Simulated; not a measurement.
# Linear and quadratic Stark coefficients of the gap in a hypothetical 1T-CaClBr monolayer

## What is wanted

A group that wants to tune a wide-gap layer with a gate needs to know how far the gap moves per unit field, and whether a straight line is good enough. The layer here is a hypothetical 1T-CaClBr monolayer, a calcium plane with chlorine on one face and bromine on the other. Its gap has been computed without field and at four fields along the normal. From these follow the Stark coefficients, some evidence on where the band-edge states sit, and a prediction for a fifth field, 0.25 V/Å, whose computed gap was kept out of the fit.

| quantity | symbol | value | unit | origin |
| --- | --- | --- | --- | --- |
| gap without field | $E_0$ | 5.1291 | eV | computed [1] |
| withheld field, as in the vacuum outside | $F^*$ | 0.25 | V/Å | setting of the series |
| distance between the outermost atomic planes | $t$ | 2.999 | Å | computed [1] |

[1] Computed: unnamed code, plane-wave DFT, PBE-D3(BJ), built-in PAW.

The field $F$ is that in the vacuum outside the layer, which is the displacement field divided by $\varepsilon_0$. The atoms are held at their zero-field places, so only the electrons respond.

## The model

A field along $z$ adds $eFz$ to an electron's energy. Inside the layer the induced charge weakens it, which is approximated here by one factor $\varepsilon_{\rm eff}$. To first order each band edge moves with the mean position of its state, so the gap changes by

$$aF,\qquad a=\frac{e\,(z_c-z_v)}{\varepsilon_{\rm eff}},$$

where $z_c$ and $z_v$ are the centres of the conduction and valence edge states. To second order the field mixes each edge with other states, which gives a term in $F^2$. Cutting the series there,

$$E_g=E_0+aF+bF^2,\qquad Y=\frac{E_g-E_0}{F}=a+bF .$$

A plot of $Y$ against $F$ is then a straight line. With a mirror plane or an inversion centre between the faces, $a$ would vanish; the two different halogens are what permit it.

## Fitting the line

For the first row, $Y=(5.0498-5.1291)/(-0.25)=0.317$ e Å. The others follow in the same way.

Fitted rows; u = F less its mean, w = Y less its mean; the sums of the last two columns are S_xx and S_xy (computed: unnamed code, plane-wave DFT, PBE-D3(BJ), built-in PAW):

| E_g (eV) | F (V/Å) | Y (e Å) | u | w | u² | u·w |
| --- | --- | --- | --- | --- | --- | --- |
| 5.0498 | −0.25 | 0.317 | −0.225 | 0.0095 | 0.050625 | −0.0021375 |
| 5.1198 | −0.03 | 0.310 | −0.005 | 0.0025 | 0.000025 | −0.0000125 |
| 5.1382 | 0.03 | 0.303 | 0.055 | −0.0045 | 0.003025 | −0.0002475 |
| 5.1741 | 0.15 | 0.300 | 0.175 | −0.0075 | 0.030625 | −0.0013125 |
| sum | −0.10 | 1.230 |  |  | 0.084300 | −0.0037100 |
| mean | −0.025 | 0.3075 |  |  |  |  |

The least-squares slope is

$$b=\frac{S_{xy}}{S_{xx}}=\frac{-0.0037100}{0.084300}=-0.0440\ \text{e Å}^2/\text{V},$$

and the intercept is

$$a=\bar Y-b\bar X=0.3075-(-0.0440)(-0.025)=0.3064\ \text{e Å}.$$

The two rows at ±0.03 V/Å give a check that needs no $E_0$. The difference of their gaps, (5.1382 − 5.1198) eV, divided by the 0.06 V/Å between them is about 0.31 e Å.

Residuals of the line, Y less (intercept + slope × F) (arithmetic):

| F | Y | line | residual |
| --- | --- | --- | --- |
| −0.25 | 0.317 | 0.3174 | −0.0004 |
| −0.03 | 0.310 | 0.3077 | 0.0023 |
| 0.03 | 0.303 | 0.3051 | −0.0021 |
| 0.15 | 0.300 | 0.2998 | 0.0002 |

Squaring the four residuals, adding them, dividing by $n-2=2$ and taking the root gives the scatter $s=0.0022$ e Å. Nearly all of it comes from the two smallest fields. There the last printed digit of the gaps, divided by 0.03 V/Å, can shift $Y$ by up to about 0.003 e Å, so rounding alone can account for the scatter.

## Prediction and tuning rate

With both terms, at $F^*=0.25$ V/Å,

$$E^*=E_0+F^*(a+bF^*)=5.1291+0.25\,[0.3064+(-0.0440)(0.25)]=5.203\ \text{eV}.$$

With the linear term alone,

$$E^*_{\rm lin}=5.1291+0.3064\times0.25=5.206\ \text{eV}.$$

The withheld field lies beyond the largest positive field fitted, so the error of the slope is carried outward:

$$\sigma_{\rm pred}=s\sqrt{1+\frac1n+\frac{(F^*-\bar X)^2}{S_{xx}}}=0.0022\sqrt{1+\frac14+0.8971}=0.0032\ \text{e Å}.$$

Multiplied by $F^*$, this is a little under 1 meV in the gap. Since the scatter is mostly rounding, the figure is a guide and carries no confidence level.

The effective (screened) separation as a share of the distance between the outermost atomic planes is

$$\frac{|a|/e}{t}=\frac{0.3064}{2.999}=0.10 .$$

As 1 V/nm is 0.1 V/Å, the tuning rate at small field is

$$\frac{dE_g}{dF}=0.3064\times0.1\times10^3=30.6\ \text{meV per V/nm}.$$

| step | symbol | value | unit |
| --- | --- | --- | --- |
| slope, the quadratic coefficient | $b$ | −0.0440 | e Å²/V |
| intercept, the linear coefficient | $a$ | 0.3064 | e Å |
| scatter about the line | $s$ | 0.0022 | e Å |
| predicted gap, linear and quadratic terms | $E^*$ | 5.203 | eV |
| predicted gap, linear term alone | $E^*_{\rm lin}$ | 5.206 | eV |
| standard error of Y at the withheld field | $\sigma_{\rm pred}$ | 0.0032 | e Å |
| effective separation as a share of the thickness | $∣a∣/t$ | 0.10 | – |
| tuning of the gap per V/nm at small field | $dE_g/dF$ | 30.6 | meV per V/nm |

| quantity | this estimate | held against | unit | estimate less reference |
| --- | --- | --- | --- | --- |
| gap at 0.25 V/Å, two terms | 5.203 | 5.203 (a) | eV | 0 |
| the same, linear term alone | 5.206 | 5.203 (a) | eV | +0.0030 |

(a) Full calculation of the withheld field, by the program, plane-wave DFT, PBE-D3(BJ), built-in PAW.

## The answer and its doubt

The two-term prediction agrees with the full calculation of the withheld field to the printed digit. The linear term alone is 3 meV too high, which is the size of the quadratic term left out. At small field the gap rises by 30.6 meV per V/nm, and for most device estimates this straight line suffices; the curvature matters only when millielectronvolts do.

The doubt from the fit is about 0.001 e Å in $a$ and 0.008 e Å²/V in $b$, so the sign of $b$ is secure within this series. The test compares the model with the same density-functional method and cannot reveal that method's own error. PBE understates the gap of a wide-gap halide, probably by an electronvolt or more, so 5.203 eV should not be used as an expected measured gap. The computed shift from zero field, 0.074 eV, is the sounder result.

**Position of the edge states.** The positive $a$ shows that the conduction state is centred farther along $+z$ than the valence state. The true separation is larger than $a/e$ by the factor $\varepsilon_{\rm eff}$, which the fit does not give. In the full calculations the bromine-like states at the valence edge and the chlorine-like states below them shift apart about twice as fast as the two band edges do. The bromine-like states fall relative to the chlorine-like ones in a positive field, so $+z$ points from the bromine face to the chlorine face, and a field in that direction widens the gap. The shift of the conduction edge lies between those of the two halogens, which suggests that its centre lies between the halogen planes.

**Mixing.** The negative $b$ means that the net second-order push narrows the gap. The fit does not divide the effect between the two edges. On the common energy scale of the full calculations, nearly all the curvature is in the conduction edge, which bends downward, while the valence edge moves almost linearly with the field. A downward bend is what mixing with higher states would give.

## What would improve the number

For a static gate, the first need is a series with the atoms relaxed at each field. Ionic displacement adds screening, which tends to reduce $a$, but it also changes the bonding and can move the gap either way. In an ionic layer this could alter the coefficient by tens of per cent, far more than the fitting error.

Plane-averaged densities of the two edge states would give $z_c-z_v$ directly and so separate it from $\varepsilon_{\rm eff}$. A hybrid-functional or quasiparticle calculation at zero field and at one field of each sign would test both the gap and its shift. If the layer can be made, electroabsorption would test the response, though it follows the exciton and not the band gap itself.

## Range of validity

- **Field:** The formula is supported from −0.25 to 0.25 V/Å. At stronger fields higher powers enter, and a state in the vacuum beside the layer may fall below the conduction edge. The gap then drops steeply, and field emission eventually takes over.
- **Temperature:** The coefficients describe a static lattice. Vibrations and thermal expansion chiefly shift $E_0$; once they change the structure appreciably, $a$ and $b$ must be averaged over the moving lattice.
- **Size:** They apply to one extended layer. In a thicker polar stack the edges can separate onto different layers, giving a larger linear term and, in the end, charge transfer between the faces.
- **Doping:** The layer must be nearly free of mobile carriers. By Gauss's law, a sheet of about $10^{13}$ carriers per cm² changes the field across it by an amount comparable with 0.25 V/Å; a self-consistent charge calculation is then needed.
- **Coupling:** Contact with a substrate must leave the edge states on the layer. Where they hybridise, or where the substrate supplies one of the edges, the gap and its Stark shift belong to the combined structure.

Measured cost of this study's runs, whether or not they are used above (PBE-D3(BJ), CaBrCl, 3 atoms, k-mesh 12×12×1, cutoff 420 eV), all on 2 threads of Arm Neoverse N1, overloaded host:

| run | runs | wall time |
| --- | --- | --- |
| SCF, bands and DOS | 2 | 64 to 83 s each |
| SCF and bands | 4 | 3.3 to 6.2 min each |
